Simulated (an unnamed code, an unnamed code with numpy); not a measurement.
# ZnSe: band edges, effective masses and transport, part 2 of 2

Aim: where do the bands of ZnSe have their extrema, how heavy are electrons and holes, and what Seebeck coefficient follows?

unnamed code; DFT r2SCAN, scalar-relativistic, plane waves, PAW; PAW set soft_1.

So far, gap on the ground-state mesh (eV): 1.86 in steps 2, 3 and 4. The relaxed cell has a = 5.666 Å (conventional setting).

### 6. Curvature at the band edges

Central differences along 13 directions give the curvature at each extremum. Two step lengths are used, which the caption names.

Contents of input.yaml:

```yaml
crystal:
  lattice:
    - [0.0, 2.8330606765, 2.8330606765]
    - [2.8330606765, 0.0, 2.8330606765]
    - [2.8330606765, 2.8330606765, 0.0]
  atoms:
    - { symbol: Se, position: [0.0, 0.0, 0.0] }
    - { symbol: Zn, position: [0.25, 0.25, 0.25] }
kpoints:
  mp_grid: { grid: [8, 8, 8] }
hamiltonian:
  xc: r2scan
  pseudopotentials: { kind: paw, paw: { folder: soft_1 } }
scf:
  occupations: { method: gaussian, width: 0.01 }
  n_extra_bands: 8
output:
  eigenvalues: true
  eigenstates:
    kpoints:
      - [0.0, 0.0, 0.0]
      - [0.0, 0.003607165, 0.003607165]
      - [0.003607165, 0.0, 0.003607165]
      - [0.003607165, 0.003607165, 0.0]
      - [0.002550651, 0.002550651, 0.005101302]
      - [-0.002550651, 0.002550651, 0.0]
      - [0.002550651, 0.005101302, 0.002550651]
      - [-0.002550651, 0.0, 0.002550651]
      [... 98 more points cut here ...]
checkpoint:
  read: start.run
  write: ck
  compress: false
  write_wavefunctions: false
  write_every: 100000
```

The run is started by

```bash
$ dft run input.yaml --threads 4 --pin off --max-ram 9216MiB --backend cpu --events-out ev --progress --plain --runs-dir out
```

Numbers of over 12 decimals in the logs are rounded to 6 here.

Log:

```text
[...]
Crystal: 2 atoms, lattice volume = 45.478 Å³
Basis set: ecut = 500 eV, 1139 PW (Γ), exchange–correlation on 120×120×120 points (64 copies of the dense FFT grid, shifted against one another)
Bands: 22, of which v1, the nominal top of the filled ones, is band 14 counted from 1 (13 counted from 0)
Symmetry: 24 space group operations
[...]
k-points: 29 of 512 (time reversal used)
[...]
SCF iter   2: F=-8805.515440 eV  HF=-8805.515440 eV  |F-HF|=1.46e-11  |Δ(HF+E_count)|=   2.04e-8  Δρ=2.54e-7  dr2=3.05e-11  dr2_τ=3.93e-12  ethr=1.00e-12  ⟨swp⟩=5.8  Hψ=2330  notcnv=0
SCF 1 converged in 2 iterations: F = -8805.515440 eV  dr2 = 3.05e-11
[...]
SCF converged after 2 iterations
Free energy (F): -8805.515440 eV
[...]
Internal energy: -8805.515440 eV  (E = F + TS)
E sigma→0 (E₀):  -8805.515440 eV
Fermi energy:    7.167722 eV
[...]
--- Band table (eV; the first three rows and the last of 29) ---
  k-point 0: bands = [... 10 lower, -0.0602, 6.2366, 6.2366, 6.2366, 8.0988, 12.5571, 12.5571, 12.5571, ... 4 higher]
  k-point 1: bands = [... 10 lower, -0.0616, 4.9842, 6.0831, 6.0831, 9.0196, 12.4852, 12.8181, 12.8181, ... 4 higher]
  k-point 2: bands = [... 10 lower, -0.0600, 3.2011, 5.7527, 5.7527, 9.5062, 13.1971, 13.1971, 13.3206, ... 4 higher]
  k-point 28: bands = [... 10 lower, 0.2442, 1.5211, 3.4140, 3.5287, 12.0700, 12.3059, 13.8297, 14.4539, ... 4 higher]
```

The job ended after 7.2 s (4 threads of Intel Xeon at 2.50GHz (Skylake/Cascade Lake), shared host; peak memory 0.47 GiB).

Numbers from this step:

- gap: 1.862 eV
- least direct gap at the extrema: 1.862 eV

Principal masses from central differences at 0.008 and 0.03 1/Å; none where several bands meet, where no mass tensor could be fitted or where the gap at the point is too small for a parabola. Band extrema:

```
      band  point  k1  k2  k3  valleys in the zone  degeneracy  E - E_VBM (eV)  direct gap there (eV)  m1 (m_e)  m2 (m_e)  m3 (m_e)  DOS mass of one valley (m_e)  conductivity mass (m_e)  non-parabolicity (1/eV)
conduction      Γ   0   0   0                    1           1           1.862                  1.862     0.124     0.124     0.124                         0.124                    0.124                        -
   valence      Γ   0   0   0                    1           3               0                  1.862         -         -         -                             -                        -                        -
```

Cartesian directions of the cell. Directional masses, by row:

| band | point | branch from the edge | offset from the edge (eV) | m along 100 (m_e) | m along 010 (m_e) | m along 001 (m_e) | m along 110 (m_e) | m along 101 (m_e) | m along 011 (m_e) | m along 111 (m_e) |
| --- | --- | --- | --- | --- | --- | --- | --- | --- | --- | --- |
| conduction | Γ | 1 | 0 | 0.124 | 0.124 | 0.124 | 0.124 | 0.124 | 0.124 | 0.124 |
| valence | Γ | 1 | 0 | 0.599 | 0.599 | 0.599 | 3.18 | 3.18 | 3.18 | 1.31 |
| valence | Γ | 2 | 0 | 0.599 | 0.599 | 0.599 | 0.599 | 0.599 | 0.599 | 1.31 |
| valence | Γ | 3 | 0 | 0.132 | 0.132 | 0.132 | 0.112 | 0.112 | 0.112 | 0.107 |

The band alignment (eV, zero at the valence-band maximum):

```
              energy (eV)
conduction Γ         1.86
   valence Γ         0.00
   valence Γ         0.00
   valence Γ         0.00
```

The refined gap is 1.862 eV, within a few meV of the value on the ground-state mesh. The valence top is threefold here, which spin–orbit coupling would split.

### 7. Transport from the interpolated bands

The bands are interpolated by star functions and summed on a fine mesh. With rigid bands and one relaxation time τ, the Seebeck coefficient is free of τ and the conductivities scale with it.

This step: DFT r2SCAN, scalar-relativistic, plane waves, PAW; PAW set soft_1 (unnamed code with numpy post-processing).

This step gave:

| Quantity | Value |
| --- | --- |
| hole density-of-states mass at 300 K | 1.83 m_e, all valleys |
| electron density-of-states mass at 300 K | 0.13 m_e, all valleys; rough where light |
| gap used | 1.862 eV |

Rigid bands, constant relaxation time; rows that the mesh does not resolve are left out; x, y and z agree. Transport, by row, the first 40 of 44 rows:

```
T (K)  doping (cm^-3, + holes)  mu - E_VBM (eV)  S x (uV/K)  sigma/tau x (1/(Ω m s))  kappa_e/tau x (W/(m K s))  S² sigma/tau x (W/(m K² s))  R_H, B along z (cm³/C)  Lorenz number (1e-8 V²/K²)  conductivity mass (m_e)  minority/majority carriers  mean S with tau ~ 1/DOS (uV/K)
  300                 -1.00e21            3.128       -29.8                  6.93e19                    5.34e14                      6.16e10                -0.00508                        2.57                    0.406                    1.70e-54                            22.7
  300                 -3.00e20            2.683       -12.4                  2.97e19                    2.15e14                       4.56e9                 -0.0199                        2.42                    0.285                    1.80e-46                             4.3
  300                 -1.00e20             2.34       -22.9                  1.35e19                    9.82e13                       7.09e9                 -0.0621                        2.42                    0.209                    3.10e-40                            -5.7
  300                 -3.00e19            2.104       -42.8                  5.12e18                    3.63e13                       9.36e9                  -0.208                        2.36                    0.165                    9.30e-36                           -23.2
  300                 -1.00e18            1.866        -234                  2.08e17                    1.19e12                      1.14e10                   -6.28                        1.91                    0.136                    2.80e-30                          -179.6
  300                 -1.00e17            1.799        -426                  2.09e16                    1.16e11                       3.80e9                   -62.8                        1.85                    0.135                    3.70e-28                          -367.5
  300                  1.00e17           0.1663       788.6                  4.24e15                    2.34e10                       2.64e9                      69                        1.84                    0.664                    3.80e-28                           732.6
  300                  1.00e18           0.1067       590.3                  4.25e16                    2.34e11                      1.48e10                    6.89                        1.84                    0.664                    3.80e-30                           534.5
  300                  3.00e18            0.078       495.8                  1.28e17                    7.04e11                      3.13e10                    2.29                        1.84                    0.663                    4.20e-31                           440.5
  300                  1.00e19            0.046       392.8                  4.26e17                    2.35e12                      6.57e10                   0.684                        1.84                    0.661                    3.60e-32                             339
  300                  3.00e19            0.015       300.1                  1.29e18                    7.08e12                      1.16e11                   0.225                        1.84                    0.657                    3.60e-33                           250.3
  300                  1.00e20          -0.0246       201.7                  4.35e18                    2.41e13                      1.77e11                  0.0646                        1.85                    0.647                    2.40e-34                           163.1
  300                  3.00e20          -0.0759       118.6                  1.32e19                    7.86e13                      1.86e11                  0.0203                        1.99                     0.64                    1.10e-35                            91.8
  300                  1.00e21          -0.1798        56.6                  4.16e19                    2.89e14                      1.33e11                 0.00577                        2.31                    0.677                    5.80e-38                            34.7
  600                 -3.00e20            2.676       -26.1                  2.94e19                    4.26e14                      2.00e10                 -0.0201                        2.42                    0.288                    2.10e-23                             5.1
  600                 -1.00e20            2.332         -44                  1.33e19                    1.88e14                      2.58e10                 -0.0624                        2.35                    0.211                    4.90e-20                           -15.1
  600                 -3.00e19            2.092       -83.9                  4.98e18                    6.52e13                      3.50e10                  -0.209                        2.18                     0.17                    1.70e-17                           -44.2
  600                 -1.00e19            1.962      -145.5                  1.83e18                    2.20e13                      3.88e10                  -0.628                           2                    0.154                    6.30e-16                             -90
  600                 -3.00e18            1.869      -233.7                  5.74e17                    6.50e12                      3.14e10                    -2.1                        1.89                    0.147                    1.30e-14                          -174.7
  600                 -1.00e18            1.802      -323.4                  1.94e17                    2.15e12                      2.03e10                   -6.29                        1.84                    0.145                    1.40e-13                          -262.4
  600                 -1.00e17            1.679      -519.4                  1.95e16                    2.14e11                       5.27e9                   -62.9                        1.82                    0.144                    1.50e-11                          -457.3
  600                  1.00e17           0.3906         871                  4.28e15                    4.52e10                       3.25e9                    61.9                        1.76                    0.658                    1.50e-11                           826.4
  600                  1.00e18           0.2715       672.6                  4.28e16                    4.52e11                      1.94e10                    6.19                        1.76                    0.658                    1.50e-13                             628
  600                  3.00e18           0.2145         578                  1.28e17                    1.36e12                      4.29e10                    2.06                        1.76                    0.658                    1.70e-14                           533.5
  600                  1.00e19           0.1517       474.4                  4.28e17                    4.53e12                      9.64e10                   0.618                        1.76                    0.658                    1.50e-15                           430.2
  600                  3.00e19           0.0931       380.3                  1.28e18                    1.37e13                      1.86e11                   0.205                        1.77                    0.658                    1.60e-16                           336.8
  600                  1.00e20           0.0248       278.4                  4.28e18                    4.63e13                      3.32e11                  0.0609                         1.8                    0.658                    1.30e-17                           237.1
  600                  3.00e20          -0.0491       189.4                  1.28e19                    1.45e14                      4.58e11                  0.0198                        1.89                    0.662                    1.00e-18                           151.5
  600                  1.00e21          -0.1679       106.9                  4.10e19                    5.20e14                      4.68e11                 0.00566                        2.11                    0.687                    3.10e-20                            73.3
  900                 -3.00e20            2.664       -41.3                  2.90e19                    6.47e14                      4.94e10                 -0.0202                        2.48                    0.292                    1.50e-15                             5.1
  900                 -1.00e20            2.319       -66.1                  1.30e19                    2.67e14                      5.69e10                 -0.0628                        2.27                    0.216                    3.80e-13                           -25.2
  900                 -3.00e19            2.072      -120.1                  4.77e18                    8.87e13                      6.88e10                  -0.211                        2.07                    0.177                    3.00e-11                           -69.1
  900                 -1.00e19            1.927      -192.7                  1.73e18                    2.99e13                      6.42e10                  -0.633                        1.92                    0.163                    5.90e-10                            -132
  900                 -3.00e18             1.81      -287.1                  5.37e17                    8.93e12                      4.43e10                   -2.11                        1.85                    0.157                     8.90e-9                          -223.2
  900                 -1.00e18            1.717      -378.9                  1.81e17                    2.97e12                      2.60e10                   -6.34                        1.82                    0.156                     8.80e-8                            -314
  900                 -1.00e17            1.535        -576                  1.82e16                    2.97e11                       6.03e9                   -63.4                        1.81                    0.155                     9.20e-6                          -510.6
  900                  1.00e17           0.6357       921.6                  4.18e15                    6.84e10                       3.55e9                    58.9                        1.82                    0.675                     9.20e-6                           870.2
  900                  1.00e18           0.4571       723.3                  4.18e16                    6.75e11                      2.18e10                    5.89                         1.8                    0.675                     9.20e-8                           677.2
  900                  3.00e18           0.3718       628.7                  1.25e17                    2.02e12                      4.95e10                    1.96                         1.8                    0.675                     1.00e-8                           582.6
  900                  1.00e19           0.2779       525.1                  4.18e17                    6.76e12                      1.15e11                   0.589                         1.8                    0.675                    9.10e-10                           479.1
```

Mean of the diagonal. Table of Seebeck coefficient by p-type doping:

```csv
p-type doping (cm^-3),300 K (μV/K),600 K (μV/K),900 K (μV/K)
1.0e17,789,871,922
1.0e18,590,673,723
3.0e18,496,578,629
1.0e19,393,474,525
3.0e19,300,380,431
1.0e20,202,278,328
3.0e20,119,189,237
1.0e21,56.6,107,147
```

Density of states against energy, zero at the valence-band maximum; read off at these points:

| energy (eV) | density of states (states/eV/cell) |
| --- | --- |
| -1.50 | 1.76 |
| -1.40 | 1.74 |
| -1.32 | 1.82 |
| -1.30 | 1.71 |
| -1.20 | 1.67 |
| -1.10 | 1.75 |
| -1.00 | 1.70 |
| -0.90 | 1.72 |
| -0.80 | 1.26 |
| -0.70 | 1.01 |
| -0.60 | 0.894 |
| -0.50 | 0.722 |
| -0.40 | 0.621 |
| -0.30 | 0.514 |
| -0.20 | 0.409 |
| -0.10 | 0.271 |
| 0.00 | 0.023 |
| 0.10 | 0 |
| 0.20 | 0 |
| 0.30 | 0 |
| 0.40 | 0 |
| 0.50 | 0 |
| 0.60 | 0 |
| 0.70 | 0 |
| 0.80 | 0 |
| 0.90 | 0 |
| 1.00 | 0 |
| 1.10 | 0 |
| 1.20 | 0 |
| 1.30 | 0 |
| 1.40 | 0 |
| 1.50 | 0 |
| 1.60 | 0 |
| 1.70 | 0 |
| 1.80 | 0 |
| 1.90 | 0.00300 |
| 2.00 | 0.004 |
| 2.10 | 0.013 |
| 2.20 | 0.01 |
| 2.30 | 0.0190 |
| 2.40 | 0.0140 |
| 2.50 | 0.024 |
| 2.60 | 0.035 |
| 2.70 | 0.036 |
| 2.80 | 0.0400 |
| 2.90 | 0.0620 |
| 3.00 | 0.065 |
| 3.10 | 0.178 |
| 3.20 | 0.287 |
| 3.30 | 0.394 |

Settings: bands on 18×18×18 points, 1247 star functions (5 a point), sums on 108×108×108; no shift of the gap.

The thermal density-of-states mass of electrons, 0.13 mₑ, agrees with 0.12 mₑ from the curvature and the valley count.

### 8. What came out

```
gap                                                      : 1.862 eV, direct
valence-band maximum                                     : Γ
conduction-band minimum                                  : Γ
electron masses (mₑ)                                     : 0.124, 0.124, 0.124
hole masses along [100], from the top branch down (mₑ)   : 0.599, 0.599, 0.132
hole masses along [111], from the top branch down (mₑ)   : 1.31, 1.31, 0.107
Seebeck coefficient at 300 K, p-type 1e19 cm⁻³ (x, y, z) : 393, 393, 393 µV/K
```

**Reading.** ZnSe has a direct gap of 1.86 eV at this level, from Γ to Γ, with conductivity masses of 0.12 mₑ (from the curvature) for electrons and 0.66 mₑ (thermal average) for holes. The conduction valley is nearly isotropic. The valence top is 3-fold degenerate, so holes have several branches whose masses depend on direction. Spin–orbit coupling, left out here, would split a branch off, which lowers the hole density of states and the p-type Seebeck coefficient. At 1e20 cm⁻³ and 300 K the power factor over τ is larger for holes, by a factor of 25; equal relaxation times are assumed, which favours heavy bands. In a two-band k·p picture mₑ/m* = 1 + E_P/E_g, which gives a Kane energy of 13 eV: the mass scales with the gap, so a level that opens the gap makes the electrons heavier. Between 1e17 and 1e18 cm⁻³ the Seebeck coefficient of holes falls by 198 µV/K, the (k/e) ln 10 = 198 µV/K a decade of a non-degenerate gas. Semilocal functionals usually give gaps that are too small, and light masses that are too light along with them. Spin–orbit coupling is left out, which can shift and split bands of the heavier elements. The PAW files were made for PBE, whichever functional acts on the valence electrons.

[Launcher and loader lines and one remark on files are left out of these logs.]

[Logs are printed without paths, hosts, clocks, repeated set-up lines and the standing remarks that a program may print on its own settings, such as how far it seeks lower states.]

[Hosts, paths, dates, database ids (printed as entryN), source tags and the programs' standing remarks are cut or masked in the printed files.]
